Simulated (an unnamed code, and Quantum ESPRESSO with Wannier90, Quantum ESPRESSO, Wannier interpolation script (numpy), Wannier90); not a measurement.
# free-standing triangular Ru monolayer, spacing 2.74 A in the unnamed code and in Quantum ESPRESSO with Wannier90

The same cell of free-standing triangular Ru monolayer, spacing 2.74 A goes through two programs. Which numbers are robust?

Calculated with the unnamed code, and Quantum ESPRESSO with Wannier90; PBE, plane waves, spinors with spin–orbit coupling; Wannier interpolation.

This is a report of a sequence of runs, with most program output left out.

## Step 1: The starting structure

The cell holds 1 atom: 1 Ru. Cell: a = 2.740 Å, b = 2.740 Å, c = 14.000 Å, α = 90.0°, β = 90.0°, γ = 120.0°. model lattice. Vacuum lies along c.

 

## Step 2: SCF on spinors, the unnamed code

Without spin–orbit coupling the anomalous Hall conductivity of a collinear magnet vanishes, so the run uses two-component states. It also sets the energy scale for the windows of the Wannier step. With the coupling on, the direction of the moments lowers the symmetry and decides which components may be finite. A path through the zone is solved too, as a test for the model.

Starting order: parallel moments, majority spin along (0.00, 0.00, 1.00).

input.yaml

```yaml
crystal:
  lattice:
    - [2.74, 0.0, 0.0]
    - [-1.37, 2.37291, 0.0]
    - [0.0, 0.0, 14.0]
  atoms:
    - { symbol: Ru, position: [0.0, 0.0, 0.5], spin: 1.5, spin_axis: [0.0, 0.0, 1.0] }
kpoints:
  mp_grid: { grid: [9, 9, 1] }
  band_path:
    path:
      - [0.0, 0.0, 0.0]
      - [0.4999999689, 4.15e-08, 0.0]
      - [0.3333333126, 0.3333333955, 0.0]
      - [0.0, 0.0, 0.0]
    npoints: 15
scf:
  occupations: { method: fermi_dirac, width: 0.05 }
  n_extra_bands: 12
  max_iter: 120
hamiltonian:
  xc: pbe
  pseudopotentials: { kind: nc_fr }
magnetization:
  noncollinear: true
  spin_orbit: true
basis:
  ecutwfc: 910.0
output:
  write_bands: true
  eigenvalues: true
checkpoint:
  write: ck
```

Launch:

```sh
dft run input.yaml --threads 2 --pin off --max-ram 6144MiB --backend cpu --events-out ev --progress --plain --runs-dir out
```

Elapsed: 42 s, on 2 threads of Arm Neoverse V1, shared host; peak memory 0.65 GiB; 83 s of CPU time.

Read from the output:

```
Fermi energy  : -0.8457 eV
magnetization : 1.934 μB
```

The run ends ferromagnetic, in the typed pattern.

The cutoff lies under the one recommended for these potentials, to save time; total energies need not be converged at it.

## Step 3: Overlaps and projections

The dense sums are done on a tight-binding model made from this coarse mesh. The frozen window covers the Fermi energy, where the model has to be best; the outer window reaches high to give the trial orbitals states to project on.

Trial orbitals: Ru 5s, Ru 5p and Ru 4d (18 spinor functions). The windows are counted from the Fermi energy of the run before: outer to 38.0 eV above it, frozen to 3.0 eV.

input.yaml, the sections that differ from step 2:

```yaml
kpoints:
  mp_grid: { grid: [9, 9, 1] }
checkpoint:
  read: ck
  post_process_only: true
output:
  wannier:
    kmesh: [6, 6, 1]
    projections:
      - { species: Ru, l: s, shell: 5 }
      - { species: Ru, l: p, shell: 5 }
      - { species: Ru, l: d, shell: 4 }
    seedname: w
    disentanglement:
      window: [-6.23, 37.15]
      frozen_window: [-6.23, 2.15]
      conv_tol: 1.0e-07
      mix: 0.5
    minimise: true
    conv_tol: 1.0e-05
    max_iter: 1500
    write_tb: true
    ahc: { kmesh: [18, 18, 1], sigma_tolerance_s_per_cm: 25.0 }
# crystal, scf, hamiltonian, magnetization, basis: as in step 2
```

Wall time 6.7 min (2 threads); peak memory 1.9 GiB.

This step gave:

```yaml
gauge_invariant_spread: 16.64 Å²
total_spread: 21.01 Å²
line_searches_of_the_spread: 64
subspace_iterations: 130
mean_miss_of_frozen_states_between_mesh_points: 0.01977 eV
```

## Step 4: Berry-phase sums

Now the model is summed over the zone. Several meshes show the convergence; the finer ones use the symmetry of the state to skip equivalent points.

A script picks the subspace from the projections, lowers the spread by a short descent, and takes spin and orbital operators from the orthonormalised projections. Pairs of states closer than 0.02 eV are damped in the spin and orbital sums (the key broadening serves the optics alone). Meshes are rounded to multiples of the Wannier mesh, and the results are averaged over the point group, which imposes its zeros and equalities. The tops of the windows are set anew from the energies on the Wannier mesh. The key l_leaves_out drops the listed p shells from the orbital operator. The cell holds 14.0 Å along the normal, vacuum included. Logs give S/cm of that cell; tables and results give the sheet's conductance, and components with a current or field along the normal have no meaning. The axis is that of the majority spin, which the programs print as a positive magnetization.

berry.in

```
seed = w
model = projections
fermi_energy = -0.84565
temperature = 100
threads = 2
electrons = 8
moments = -0.000 -0.000 1.476
meshes = 66 66 1  150 150 1  222 222 1
reduce_mesh = true
outer_window = -6.23 36.67
frozen_window = -6.23 2.15
subspace_iterations = 15
spread_steps = 150
start = atomic
l_leaves_out = 2  # p shells of the metals
broadening = 0.2
plane = -0.5 -0.5 -0.0  1 0 0  0 1 0
plane_points = 61
node_window = 0.2
node_mesh = 14
tight_binding_limit = true
bands_file = bands.tsv
path = 0 0 0  0.49999997 4.15e-08 0  0.33333331 0.3333334 0  0 0 0
check_window = 1.5
```

Launch:

```sh
python berry.py berry.in
```

It took 14 s on 2 threads; peak memory 0.38 GiB.

Counting electrons on the dense mesh moves the Fermi energy by -20 meV from the typed one; the mesh and smearing of the self-consistent run and the miss of the model all enter. All sums of the script use the moved value.

The model follows the run's bands within 1.5 eV of the Fermi energy to 23 meV r.m.s. and 203 meV at worst, inside the 50 and 400 meV that were set as limits.

On the meshes from coarse to fine the Hall conductance at 100 K reads 0.109, 0.034 and 0.059 e²/h. The value is small, and the last step changes it by about 0.02.

On the meshes from coarse to fine the spin Hall component z:xy at 100 K reads 0.600, 0.585 and 0.585 (hbar/e) e²/h. The last step changes it by under 1 %, so at the Fermi energy the sum has settled for this model.

T = 100 K, mesh [222, 222, 1]. The anomalous Hall conductivity, xy by shift of the Fermi energy, zero at the neutral filling:

shift of the Fermi energy (eV), anomalous Hall conductivity, xy (e²/h) and a bar from the least value:
```
    -1.50      -0.30 #####################
    -1.35       0.72 ##############################
    -1.20      -0.48 ####################
    -1.05      -1.25 #############
    -0.95      -1.39 ############
    -0.80      -1.68 #########
    -0.65      -2.72 
    -0.50      -0.07 #######################
    -0.35      -2.02 ######
    -0.20      -1.31 ############
    -0.05       0.54 ############################
     0.00       0.06 ########################
     0.05      -0.77 #################
     0.20      -0.19 ######################
     0.35      -0.24 ######################
     0.50      -0.33 #####################
     0.65      -0.49 ###################
     0.80      -1.29 ############
     0.95      -1.15 ##############
     1.05      -1.80 ########
     1.20      -0.79 #################
     1.35      -0.14 #######################
     1.50       0.68 ##############################
```

T = 100 K, mesh [222, 222, 1]. Spin Hall conductivity, z:xy against shift of the Fermi energy, zero at the neutral filling:

shift of the Fermi energy (eV), spin Hall conductivity, z:xy ((hbar/e) e²/h) and a bar from the least value:
```
    -1.50       0.35 ###########
    -1.35       0.43 #############
    -1.20       0.09 ########
    -1.05      -0.57 
    -0.95      -0.47 #
    -0.80      -0.02 #######
    -0.65       0.28 ###########
    -0.50       0.29 ###########
    -0.35      -0.11 ######
    -0.20       0.33 ###########
    -0.05       0.61 ###############
     0.00       0.58 ##############
     0.05       0.55 ##############
     0.20       0.14 #########
     0.35       0.18 #########
     0.50       0.24 ##########
     0.65       0.36 ############
     0.80       0.68 ################
     0.95       1.84 ##############################
     1.05       1.16 ######################
     1.20       0.70 ################
     1.35       0.57 ##############
     1.50       0.75 ################
```

## Step 5: SCF on spinors, Quantum ESPRESSO

The second program starts from the same cell and the same pattern of moments (typed as fractions of the valence charge, somewhat larger).

Starting order: parallel moments, majority spin along (0.00, 0.00, 1.00).

scf.in

```
&control
  calculation = 'scf', prefix = 'w', outdir = './tmp', pseudo_dir = './pseudo'
/
&system
  ibrav = 0, nat = 1, ntyp = 1
  ecutwfc = 71
  occupations = 'smearing', smearing = 'fd', degauss = 0.003675
  nbnd = 29
  noncolin = .true., lspinorb = .true.
  starting_magnetization(1) = 0.141, angle1(1) = 0.0000, angle2(1) = 0.0000
/
&electrons
  conv_thr = 1e-09, mixing_beta = 0.4, mixing_mode = 'plain', electron_maxstep = 100
/
CELL_PARAMETERS angstrom
 2.74000000 0.00000000 0.00000000
 -1.37000000 2.37291000 0.00000000
 0.00000000 0.00000000 14.00000000
ATOMIC_SPECIES
 Ru 1.0 Ru.upf
ATOMIC_POSITIONS crystal
 Ru 0.00000000 0.00000000 0.50000000
K_POINTS automatic
 9 9 1 0 0 0
```

Launch:

```sh
OMP_NUM_THREADS=1 mpirun -n 2 pw.x -nk 2 -in scf.in > scf.out
```

This step gave:

```yaml
fermi_energy: -0.856 eV
magnetization: 0, 0, 1.94 μB
absolute_magnetization: 1.95 μB
```

The run ends ferromagnetic, in the typed pattern.

## Step 6: Non-self-consistent run

This interface needs every point of a uniform mesh, without symmetry, and many empty states for the outer window.

nscf.in

```
&control
  calculation = 'nscf', prefix = 'w', outdir = './tmp', pseudo_dir = './pseudo', verbosity = 'low'
/
&system
  ibrav = 0, nat = 1, ntyp = 1
  ecutwfc = 71
  occupations = 'smearing', smearing = 'fd', degauss = 0.003675
  nbnd = 89
  noncolin = .true., lspinorb = .true.
  starting_magnetization(1) = 0.141, angle1(1) = 0.0000, angle2(1) = 0.0000
  nosym = .true., noinv = .true.
/
&electrons
  conv_thr = 1e-09, mixing_beta = 0.4, mixing_mode = 'plain', electron_maxstep = 100, diago_full_acc = .true.
/
CELL_PARAMETERS angstrom
 2.74000000 0.00000000 0.00000000
 -1.37000000 2.37291000 0.00000000
 0.00000000 0.00000000 14.00000000
ATOMIC_SPECIES
 Ru 1.0 Ru.upf
ATOMIC_POSITIONS crystal
 Ru 0.00000000 0.00000000 0.50000000
K_POINTS crystal
36
 0.0000000000 0.0000000000 0.0000000000 0.02777778
 0.0000000000 0.1666666667 0.0000000000 0.02777778
 0.0000000000 0.3333333333 0.0000000000 0.02777778
 ... (the rest of the uniform mesh)
```

Launch:

```sh
OMP_NUM_THREADS=1 mpirun -n 2 pw.x -nk 2 -in nscf.in > nscf.out
```

## Step 7: The interface to Wannier90

Overlaps between neighbouring points give spreads and the position operator; the spin matrices serve the spin current.

pw2wan.in

```
&inputpp
  outdir = './tmp', prefix = 'w', seedname = 'w'
  write_mmn = .true., write_amn = .true., write_spn = .true., spn_formatted = .true.
/
```

Launch:

```sh
OMP_NUM_THREADS=1 mpirun -n 2 pw2wannier90.x -in pw2wan.in > pw2wannier90.out
```

## Step 8: Wannier90

The subspace is chosen for smoothness across the zone with the frozen states kept; with no localisation steps the functions are the projections of the trial orbitals on that subspace.

w.win

```
num_wann = 18
num_bands = 81
exclude_bands = 1-8
dis_win_max = 30.09
dis_froz_max = 2.14
dis_num_iter = 40
dis_conv_tol = 1e-7
dis_mix_ratio = 0.8
num_iter = 0
conv_tol = 1e-6
conv_window = 4
num_print_cycles = 50
guiding_centres = true
spinors = true
spn_formatted = true
write_u_matrices = true
begin projections
f=0.000000,0.000000,0.500000:s;p;d
end projections
begin unit_cell_cart
ang
 2.74000000 0.00000000 0.00000000
 -1.37000000 2.37291000 0.00000000
 0.00000000 0.00000000 14.00000000
end unit_cell_cart
begin atoms_frac
Ru 0.00000000 0.00000000 0.50000000
end atoms_frac
mp_grid = 6 6 1
begin kpoints
 0.0000000000 0.0000000000 0.0000000000
 0.0000000000 0.1666666667 0.0000000000
 0.0000000000 0.3333333333 0.0000000000
 ... (the rest of the uniform mesh)
end kpoints
```

Launch:

```sh
OMP_NUM_THREADS=1 mpirun -n 2 wannier90.x w > wannier90.out
```

Wannier90's subspace iteration was stopped at its cap, which is common practice; the check of the interpolation is the first test of the model.

Read from the output:

```
gauge-invariant spread : 17.61 Å²
diagonal spread        : 2.21e-4 Å²
off-diagonal spread    : 11.71 Å²
total spread           : 29.32 Å²
```

Interpolated by postw90 (geninterp) along a path through the zone, the model misses the run's bands near the Fermi energy by 27 meV r.m.s. (152 meV at most).

## Step 9: Berry-phase sums

The same sums are made on Wannier90's model.

A script takes Wannier90's subspace and gauge as they are, with no iterations of its own, and reads the exact spin matrices. Pairs of states closer than 0.02 eV are damped in the spin and orbital sums (the key broadening serves the optics alone). Meshes are rounded to multiples of the Wannier mesh, and the results are averaged over the point group, which imposes its zeros and equalities. The key l_leaves_out drops the listed p shells from the orbital operator. The cell holds 14.0 Å along the normal, vacuum included. Logs give S/cm of that cell; tables and results give the sheet's conductance, and components with a current or field along the normal have no meaning. The axis is that of the majority spin, which the programs print as a positive magnetization.

berry.in

```
seed = w
model = wannier90
reduce_mesh = true
fermi_energy = -0.85597
temperature = 100
threads = 2
electrons = 8
moments = 0.000 -0.000 1.653
meshes = 66 66 1  150 150 1  222 222 1
outer_window = -6.28 30.09
frozen_window = -6.28 2.14
l_leaves_out = 2  # p shells of the metals
broadening = 0.2
plane = -0.5 -0.5 -0.0  1 0 0  0 1 0
plane_points = 61
node_window = 0.2
node_mesh = 14
```

Launch:

```sh
python berry.py berry.in
```

The job ended after 7.1 s (2 threads; peak memory 0.2 GiB; 11 s of CPU time).

Counting electrons on the dense mesh moves the Fermi energy by -21 meV from the typed one; the mesh and smearing of the self-consistent run and the miss of the model all enter. All sums of the script use the moved value.

The model follows the run's bands within 1.5 eV of the Fermi energy to 27 meV r.m.s. and 152 meV at worst, inside the 50 and 400 meV that were set as limits.

On the meshes from coarse to fine the Hall conductance at 100 K reads 0.057, 0.019 and 0.023 e²/h. The value is small, and the last step changes it by about 0.004.

On the meshes from coarse to fine the spin Hall component z:xy at 100 K reads 0.634, 0.628 and 0.627 (hbar/e) e²/h. The last step changes it by under 1 %, so at the Fermi energy the sum has settled for this model.

## Step 10: The two chains compared

Potentials: norm-conserving in the unnamed code, norm-conserving in Quantum ESPRESSO (the same PseudoDojo files). Cutoffs 910 and 966 eV, self-consistent meshes 9×9×1 and 9×9×1, smearing 0.05 and 0.05 eV.

```
                                              quantity  unnamed  Quantum ESPRESSO
                          Hall conductivity, xy (e²/h)    0.059             0.023
                        Nernst conductivity, xy (nA/K)    2.101             2.484
                spin Hall conductivity ((hbar/e) e²/h)    0.585             0.627
miss along the path near the Fermi energy, r.m.s. (eV)  0.02332            0.0266
```

The runs together. Table of anomalous Hall conductivity by shift of the Fermi energy, zero at the neutral filling:

```
shift of the Fermi energy (eV)  unnamed (e²/h)  Quantum ESPRESSO (e²/h)
                         -1.50         -0.302                   -0.458
                         -1.35          0.721                    0.476
                         -1.20          -0.48                    0.031
                         -1.05          -1.25                   -0.993
                         -0.95          -1.39                    -1.24
                         -0.80          -1.68                   -0.659
                         -0.65          -2.72                    -2.39
                         -0.50          -0.07                    0.084
                         -0.35          -2.02                    -2.06
                         -0.20          -1.31                    -1.32
                         -0.05          0.538                    0.803
                          0.00          0.059                    0.023
                          0.05         -0.771                   -0.811
                          0.20         -0.187                   -0.213
                          0.35         -0.241                   -0.267
                          0.50         -0.328                   -0.371
                          0.65         -0.494                   -0.631
                          0.80          -1.29                    -1.39
                          0.95          -1.15                    -1.35
                          1.05           -1.8                    -1.97
                          1.20         -0.794                   -0.629
                          1.35         -0.137                   -0.103
                          1.50          0.681                    0.697
```

## Step 11: Results

```yaml
hall_conductivity_xy_dft: 0.059 e²/h
hall_conductivity_xy_quantum_espresso: 0.023 e²/h
spin_hall_conductivity_dft: 0.585 (hbar/e) e²/h
spin_hall_conductivity_quantum_espresso: 0.627 (hbar/e) e²/h
```

The Hall conductivities, 0.059 and 0.023, differ by 61 % of the larger, more than the last mesh step of either sum. The cause can lie in the models or in the self-consistent states themselves; these runs don't tell which. The spin Hall conductivities, 0.585 and 0.627, differ by 6.7 % of the larger. In doubt for the unnamed code: the Hall value (not converged in the mesh). A shift of the Fermi energy by ±0.1 eV moves the largest component of the unnamed-code model between -0.826 and 0.538 e²/h, so doping, disorder or another functional can change it much. The curve is so steep there that the model's miss of 23 meV alone stands for about 0.31 e²/h. Over the scan the two curves (xy) lie furthest apart at a shift of -0.70 eV (-2.18 against -0.87), which is 45 % of the larger curve's peak. Both models are summed by one script on like meshes, so this tests the states and the Wannier functions, not the sum. The spin operators differ too: projected for the unnamed code, exact for Quantum ESPRESSO. The self-consistent runs give net moments of 1.93 and 1.94 μB a cell. In the results only the spin Hall component with the spin along the moments is given; where spin–orbit splittings are small, it also hangs on the damping of close pairs (0.02 eV here). Only the intrinsic part is computed; wherever there are carriers, scattering adds side-jump and skew parts of either sign. The typed magnetic state was kept; it was not shown to be the lowest, and a real sample may order otherwise. The atoms were not relaxed.

[Logs and program files are shortened in this print: banners, set-up blocks, solver, clock and traceback lines can be left out without a mark of their own.]

[Logs are printed without paths, hosts, clocks, repeated set-up lines and the standing remarks that a program may print on its own settings, such as how far it seeks lower states.]

[Hosts, paths, dates, database ids (printed as entryN), source tags and the programs' standing remarks are cut or masked in the printed files.]

[Where a cell is said to come from a database of computed structures, the database is the Materials Project.]

[Lattice constants of own cells that a recipe calls measured were typed without a cited source.]

[This study's Quantum ESPRESSO runs used version 7.5.]
